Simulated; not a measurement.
# Random alloy of the zinc-blende GaP-GaAs line, x = 0.875 (64 atoms): geometry optimisation

Wanted: the relaxed structure of random alloy of the zinc-blende GaP-GaAs line, x = 0.875 (64 atoms) and its electronic structure.

Calculated with an electronic-structure code; Kohn-Sham DFT, PBE, PAW (set soft_2), plane waves.

This is a report of a sequence of runs, with most program output left out.

### Step 1. Set-up

The cell holds 64 atoms: 32 Ga, 28 As and 4 P. Cell: a = 11.440 Å, b = 11.440 Å, c = 11.440 Å, α = 90.0°, β = 90.0°, γ = 90.0°. It derives from GaP (zinc-blende GaP-GaAs) and GaAs, repeated 2×2×2. Zinc-blende GaP-GaAs: 64 atoms, 28 of 32 P sites given to As at random, cell and internal coordinates interpolated linearly between the end members (Vegard's rule); not relaxed, displaced by a Gaussian of 0.02 Å. Lattice constants are starting values near those of PBE.

Before any run, some limits are plain. The host structure and its lattice constant were typed by rule, without a check against the phase diagram. Only the Γ point is sampled in the main run, in a cell whose shortest periodic width is 11 Å.

### Step 2. Single point at the start

The forces at the start show how far the geometry lies from a minimum of this functional.

Contents of input.yaml:

```yaml
crystal:
  lattice:
    - [11.44, 0.0, 0.0]
    - [0.0, 11.44, 0.0]
    - [0.0, 0.0, 11.44]
  atoms:
    - { symbol: Ga, position: [0.99927, 0.9999, 0.99627] }
    - { symbol: As, position: [0.12787, 0.12186, 0.12353] }
    - { symbol: Ga, position: [0.00088, 0.24782, 0.24815] }
    - { symbol: As, position: [0.12341, 0.37596, 0.37901] }
    - { symbol: Ga, position: [0.25007, 0.99805, 0.25094] }
    - { symbol: P, position: [0.37396, 0.12497, 0.37705] }
    - { symbol: Ga, position: [0.24869, 0.25002, 0.99846] }
    - { symbol: As, position: [0.37473, 0.37545, 0.12327] }
[... 52 atom lines left out ...]
    - { symbol: Ga, position: [0.75233, 0.50053, 0.74921] }
    - { symbol: As, position: [0.8759, 0.62645, 0.8761] }
    - { symbol: Ga, position: [0.74746, 0.74941, 0.50063] }
    - { symbol: As, position: [0.87609, 0.87668, 0.62633] }
kpoints:
  mp_grid: { grid: [1, 1, 1] }
hamiltonian:
  xc: pbe
scf:
  occupations: { method: fermi_dirac, width: 0.025 }
output:
  forces: true
```

Launch:

```sh
dft run input.yaml --threads 4 --pin off --max-ram 8192MiB --backend cpu --events-out ev --progress --plain --runs-dir out
```

It took 23 s on 4 threads of Intel Xeon at 2.70GHz, shared host; peak memory 2.2 GiB.

Read from the output:

```yaml
free_energy: -260067.3623 eV
free_energy_per_atom: -4063.5525 eV/atom
scf_cycles: 9
r_m_s_force_component: 0.2745 eV/Å
longest_force: 1.002 eV/Å
fermi_energy: 7.64 eV
```

The r.m.s. force component of 0.27 eV/Å sets the starting point.

Length of the force by element:

```tsv
element	coordination	atoms	mean length of the force (eV/Å)	spread	least	most
As	all	28	0.400	0.182	0.0826	0.725
Ga	all	32	0.459	0.229	0.0883	1.00
P	all	4	0.376	0.130	0.208	0.552
```

### Step 3. Cell and atoms relaxed

The cell is relaxed with the atoms, since the starting lattice needn't suit this functional.

input.yaml: that of step 2 with these lines changed.

```diff
@@ -15 +15,5 @@
   forces: true
+relax:
+  f_tol: 0.04
+  max_steps: 150
+  cell: {}
```

Elapsed: 1.9 min, on 4 threads; peak memory 2.3 GiB.

Relaxation path:

```tsv
step	energy less that of the first step (eV)	largest force component (eV/Å)	pressure (GPa)	volume (Å³)
1	0.0000	0.7318	0.05	1497.19
2	-0.6465	0.1741	0.03	1494.63
3	-0.6834	0.0180	0.01	1494.89
4	-0.6848	0.0023	0.00	1495.10
5*	-0.6848	0.0023	0.00	1495.10
```

Relaxation steps marked * repeat the geometry before them on a plane-wave basis chosen anew for their cell, so energy and pressure can jump there.

```tsv
cell as run	before	after	change
a (Å)	11.440	11.434	-0.0 %
b (Å)	11.440	11.435	-0.0 %
c (Å)	11.440	11.435	-0.0 %
volume (Å³/atom)	23.39	23.36	-0.1 %
```

The atoms that moved most (Å, as changes of fractional coordinates times the final cell):

```tsv
atom	dx	dy	dz	length
Ga11	-0.035	-0.092	0.097	0.138
Ga15	0.077	-0.076	-0.066	0.127
Ga35	0.035	-0.091	0.002	0.098
Ga57	-0.082	-0.027	-0.034	0.092
As36	-0.062	-0.065	-0.020	0.092
Ga55	0.047	0.066	0.038	0.090
As40	0.006	-0.079	0.021	0.082
Ga1	-0.063	0.000	0.051	0.081
```

The relaxation changed the energy by -10.7 meV/atom, and atoms moved by 0.054 Å r.m.s., 0.14 Å at most.

### Step 4. Structure statistics after relaxation

Bonds before and after, by the cutoffs listed below:

```tsv
pair	bonds before	bonds after	mean before (Å)	mean after (Å)	spread before (Å)	spread after (Å)
Ga-As	112	112	2.477	2.484	0.028	0.006
Ga-P	16	16	2.482	2.420	0.032	0.007
```

Density 4.95 g/cm³, 23.36 Å³ an atom.

g(r), total and by pair (bins of 0.2 Å):

```tsv
r (Å)	total	Ga-Ga	Ga-As	Ga-P	As-As	As-P	P-P
2.40	6.10	0.00	12.15	12.65	0.00	0.00	0.00
2.60	0.00	0.00	0.00	0.00	0.00	0.00	0.00
2.80	0.00	0.00	0.00	0.00	0.00	0.00	0.00
3.00	0.00	0.00	0.00	0.00	0.00	0.00	0.00
3.20	0.00	0.00	0.00	0.00	0.00	0.00	0.00
3.40	0.00	0.00	0.00	0.00	0.00	0.00	0.00
3.60	0.00	0.00	0.00	0.00	0.00	0.00	0.00
3.80	0.00	0.00	0.00	0.00	0.00	0.00	0.00
4.00	6.71	13.25	0.00	0.00	13.70	13.06	18.60
4.20	0.12	0.48	0.00	0.00	0.00	0.00	0.00
4.40	0.00	0.00	0.00	0.00	0.00	0.00	0.00
4.60	0.74	0.00	1.37	2.35	0.00	0.00	0.00
4.80	4.22	0.00	8.55	7.65	0.00	0.00	0.00
5.00	0.00	0.00	0.00	0.00	0.00	0.00	0.00
5.20	0.00	0.00	0.00	0.00	0.00	0.00	0.00
5.40	0.00	0.00	0.00	0.00	0.00	0.00	0.00
5.60	0.54	1.05	0.00	0.00	0.99	1.65	0.00
5.80	1.16	2.36	0.00	0.00	2.35	2.27	0.00
6.00	0.00	0.00	0.00	0.00	0.00	0.00	0.00
6.20	2.84	0.00	5.67	5.64	0.00	0.00	0.00
6.40	0.04	0.00	0.07	0.12	0.00	0.00	0.00
6.60	0.00	0.00	0.00	0.00	0.00	0.00	0.00
6.80	0.05	0.20	0.00	0.00	0.00	0.00	0.00
7.00	4.50	8.87	0.00	0.00	8.95	9.95	3.04
7.20	0.01	0.02	0.00	0.00	0.00	0.00	0.00
7.40	2.63	0.00	5.29	5.14	0.00	0.00	0.00
7.60	0.06	0.00	0.11	0.25	0.00	0.00	0.00
7.80	0.00	0.00	0.00	0.00	0.00	0.00	0.00
```

Bonds by pair of elements; cutoffs follow the first minimum of g(r), held within bounds set by covalent radii, and pairs that aren't listed don't count as bonded:

```tsv
pair A-B	cutoff (Å)	bonds	mean length (Å)	spread (Å)	shortest (Å)	B about A	A about B
Ga-As	2.88	112	2.48	0.006	2.47	3.5	4
Ga-P	2.83	16	2.42	0.007	2.41	0.5	4
```

How many atoms have how many bonded neighbours:

```tsv
element	mean	4
As	4	28
Ga	4	32
P	4	4
```

Bond angles, per cent of each kind in bins of 5°:

```tsv
angle (°)	Ga-As-Ga	As-Ga-As	As-Ga-P	Ga-P-Ga
105–110	79.2	88.5	50.0	70.8
110–115	20.8	11.5	50.0	29.2
```

Bond angles (no mean is given where the spread exceeds 20°):

```tsv
angle	count	mean (°)	spread (°)
Ga-As-Ga	168	110	0.8
As-Ga-As	148	109	0.7
As-Ga-P	40	110	0.7
Ga-P-Ga	24	110	0.8
P-Ga-P	4	112	0.4
```

Rings of the network by King's shortest-path rule, up to 12 atoms, one path for each pair of neighbours; H, halogens, alkali and alkaline-earth atoms are left out, and the last column divides by all other atoms, bonded or not:

```tsv
ring size (atoms)	rings	per network atom
6	126	1.97
```

Counting bonds as in the table, all As atoms have 4, all Ga atoms have 4 and all P atoms have 4 bonded neighbours. The Ga-As-Ga angle averages 110° with a spread of 0.8°. All rings counted have 6 atoms.

### Step 5. Single point at the relaxed geometry

One more single point at the end of the walk gives the fuller output and checks the residual forces.

Contents of input.yaml:

```yaml
crystal:
  lattice:
    - [11.4344, -5.0e-05, 0.00046]
    - [-5.0e-05, 11.43482, 0.00016]
    - [0.00046, 0.00016, 11.43474]
  atoms:
    - { symbol: Ga, position: [0.9938, 0.99991, 0.00077] }
    - { symbol: As, position: [0.1241, 0.12357, 0.12526] }
    - { symbol: Ga, position: [2.0e-05, 0.24948, 0.25003] }
    - { symbol: As, position: [0.12593, 0.37347, 0.37515] }
    [... 54 atom lines left out ...]
    - { symbol: Ga, position: [0.50091, 0.75128, 0.7507] }
    - { symbol: As, position: [0.62694, 0.87691, 0.87728] }
    - { symbol: Ga, position: [0.75004, 0.49955, 0.75133] }
    - { symbol: As, position: [0.87486, 0.62585, 0.87646] }
    - { symbol: Ga, position: [0.74954, 0.75131, 0.50013] }
    - { symbol: As, position: [0.87488, 0.87604, 0.62629] }
kpoints:
  mp_grid: { grid: [1, 1, 1] }
hamiltonian:
  xc: pbe
scf:
  occupations: { method: fermi_dirac, width: 0.025 }
output:
  forces: true
  stress: true
  populations: true
  dos:
    method: { smearing: { sigma: 0.08 } }
    de: 0.05
    projected: { site_lists: { As: [As], Ga: [Ga], P: [P] } }
  eigenvalues: true
  write_density: true
  write_potential: true
  volumetric_format: npy
```

The job ended after 41 s (4 threads; peak memory 2.4 GiB; 2.4 min of CPU time).

Numbers from this run:

```
free energy                                      : -260068.0471 eV
free energy per atom                             : -4063.5632 eV/atom
SCF cycles                                       : 9
pressure                                         : 0.002488 GPa
r.m.s. force component                           : 0.0007 eV/Å
longest force                                    : 0.00286 eV/Å
Fermi energy                                     : 7.664 eV
gap (highest filled to lowest empty level) : 0.2879 eV
spilling of the projection                       : 0.001492
```

Löwdin charges by element (they lack the spilled electrons, 0.020 e an atom on average):

```tsv
element	coordination	atoms	mean charge (e)	spread	least	most
As	all	28	-0.0452	9.0e-4	-0.0471	-0.0434
Ga	all	32	0.0835	0.0032	0.0774	0.0904
P	all	4	-0.0325	6.0e-4	-0.0332	-0.0318
```

States in the cell by windows of 1 eV, zero at the Fermi level; the larger projections on atomic orbitals stand beside the total:

```tsv
from (eV)	to (eV)	total	As p	Ga p	Ga s	P p	As s
-10	-9	1.6	0.0	0.4	0.0	0.0	0.5
-9	-7	0.0	0.0	0.0	0.0	0.0	0.0
-7	-6	26.0	9.5	1.5	12.9	1.6	0.2
-6	-5	24.0	8.5	2.1	9.2	1.3	2.3
-5	-4	12.0	4.2	0.3	4.1	0.9	2.0
-4	-3	48.0	24.4	17.9	1.1	3.8	0.3
-3	-2	12.0	6.7	4.1	0.0	1.1	0.0
-2	-1	64.0	40.4	17.7	0.0	5.3	0.0
-1	0	6.0	4.7	0.7	0.0	0.5	0.0
0	1	10.0	0.8	2.0	4.1	0.1	2.3
1	2	24.0	4.8	9.0	5.2	0.7	1.6
2	3	29.2	6.7	9.8	6.1	1.0	3.0
3	4	12.9	2.1	7.0	0.9	0.3	1.0
4	5	40.3	12.1	15.2	4.4	2.0	0.1
```

Between -26 and -10 eV lie 382 more states.

The stored curve holds about 576 of the 856 electrons; the rest, give or take the few that broadening carries across the Fermi level, lie in deeper levels below its range.

The levels nearest the highest filled one (over half full), pooled over k-points and spins:

```tsv
level less the highest filled one (eV)	occupation
-1.03	2
-1.03	2
-1.02	2
-0.011	2.00
-0.0051	2.00
0	2.00
0.288	0.01
0.902	0
0.907	0
0.912	0
0.917	0
1.48	0
```

Valence density in the ac plane at fractional y = 0.124, with atoms of As and P within 0.2 Å of it. It is the smooth field of the valence electrons, not physical close to the nuclei.

Ten steps, logarithmic in the rise over the least value, from '0' (0 e/Å³) to '9' (23 e/Å³), each cell a mean:
```
00000000011221110000000001122111
00000000113564210000000011222221
00000000125997310000000012211221
00000000124786310000000012222221
00000000012333210000000011222211
00000000001111100000000000111110
01112111000000000111211100000000
11356421000000001135642100000000
12599731000000001259973100000000
12488631000000001248863100000000
11233221000000001123322100000000
01111110000000000111111000000000
00000000011111110000000001112111
00000000112222210000000011355421
00000000122112210000000012599731
00000000122212210000000012489631
00000000112222210000000011234321
00000000011111100000000001111110
01112111000000000111111100000000
11356421000000001122222100000000
12599731000000001221122100000000
12488631000000001222122100000000
11233221000000001122221100000000
01111110000000000111111000000000
```
Columns run along a (11.4 Å), rows up along c (11.4 Å). Atoms in or near the plane, at fractional coordinates: As at (0.12, 0.13), P at (0.38, 0.37), As at (0.12, 0.63), As at (0.38, 0.88), P at (0.63, 0.13), As at (0.87, 0.37), As at (0.63, 0.63), P at (0.87, 0.88).

Electrostatic potential energy in the ac plane at fractional y = 0.124, with atoms of As and P within 0.2 Å of it. With pseudopotentials it is smooth inside the atoms' cores, unlike the true potential.

Ten even steps from '0' (-30 eV) to '9' (11 eV), each cell a mean:
```
99999999998778999999999999887899
99999999985665689999999998511379
99999999975998589999999997100048
99999999975897589999999997200158
99999999987556899999999999755689
99999999999999999999999999999999
99887899999999999988789999999999
98566569999999999856656899999999
96699858999999999669985899999999
97589758999999999758975899999999
98755689999999999875568999999999
99998999999999999999899999999999
99999999999888999999999999887899
99999999986213799999999998566579
99999999972000489999999996599858
99999999982000589999999997589758
99999999997546899999999998655689
99999999999999999999999999999999
99887899999999999998889999999999
98566579999999999852137999999999
96699858999999999710004899999999
97589758999999999830005899999999
98755689999999999975468999999999
99998999999999999999999999999999
```
Columns run along a (11.4 Å; values clipped at the 3rd and 97th percentile), rows up along c (11.4 Å). Atoms in or near the plane, at fractional coordinates: As at (0.12, 0.13), P at (0.38, 0.37), As at (0.12, 0.63), As at (0.38, 0.88), P at (0.63, 0.13), As at (0.87, 0.37), As at (0.63, 0.63), P at (0.87, 0.88).

Mean Löwdin charges: As -0.05, Ga +0.08, P -0.03 e. Charges this small depend on the projection, at times even in sign. Just under the Fermi level the largest share is As p (79 % of the projected weight), just over it Ga s (59 % of the projected weight).

A closer look about P34, one of the 4 P atoms: 17 atoms, nearest first, numbered in the order of the input, with positions taken from that point.

```tsv
atom	x	y	z	distance (Å)	bonds	Löwdin charge (e)
P34	0.00	0.00	0.00	0.00	4	-0.03
Ga33	-1.40	-1.38	-1.39	2.41	4	0.08
Ga37	1.41	-1.42	1.35	2.42	4	0.09
Ga39	1.41	1.37	-1.42	2.42	4	0.09
Ga35	-1.43	1.36	1.42	2.43	4	0.09
P56	2.83	-2.82	-0.01	4.00	4	-0.03
As52	-0.01	-2.82	2.83	4.00	4	-0.05
As60	0.01	-2.82	-2.84	4.00	4	-0.05
P46	2.83	0.00	-2.83	4.01	4	-0.03
As38	2.83	0.00	2.83	4.01	4	-0.05
As40	2.83	2.85	-0.01	4.02	4	-0.05
As24	-2.86	-2.82	0.01	4.02	4	-0.05
As36	-0.02	2.85	2.84	4.02	4	-0.05
As44	0.00	2.85	-2.84	4.02	4	-0.05
P6	-2.86	0.01	2.84	4.03	4	-0.03
As14	-2.86	0.01	-2.85	4.03	4	-0.05
As8	-2.86	2.85	0.01	4.03	4	-0.05
```

The column of bonds counts only the pairs Ga-As within 2.88 Å, Ga-P within 2.83 Å; other neighbours, such as metal atoms beside each other in a compound, aren't counted, and periodic images can show an atom twice.

### Step 6. K-mesh 2×2×2

Large cells are often run on few k-points; this run checks whether the reference had enough.

input.yaml: that of step 5 with these lines changed.

```diff
@@ -8,3 +8,3 @@
 kpoints:
-  mp_grid: { grid: [1, 1, 1] }
+  mp_grid: { grid: [2, 2, 2] }
 hamiltonian:
@@ -22,4 +22 @@
   eigenvalues: true
-  write_density: true
-  write_potential: true
-  volumetric_format: npy
```

The job ended after 5.4 min (4 threads; peak memory 5.9 GiB; 20 min of CPU time).

The program notes that it cut back its work space to fit the memory limit.

Geometry and reference: those of the single point at the relaxed geometry.

Forces differ from those of the single point at the relaxed geometry by 7.6 meV/Å r.m.s.; the energy by -92 meV/atom, the pressure by -0.14 GPa and the gap by +0.015 eV. It took 5.4 min and 8 cycles; the reference's time can't be set against it, since the two runs asked for unlike analyses.

[end of part 1 of 2]

[Logs are printed without paths, hosts, clocks, repeated set-up lines and the standing remarks that a program may print on its own settings, such as how far it seeks lower states.]

[Hosts, paths, dates, database ids (printed as entryN), source tags and the programs' standing remarks are cut or masked in the printed files.]
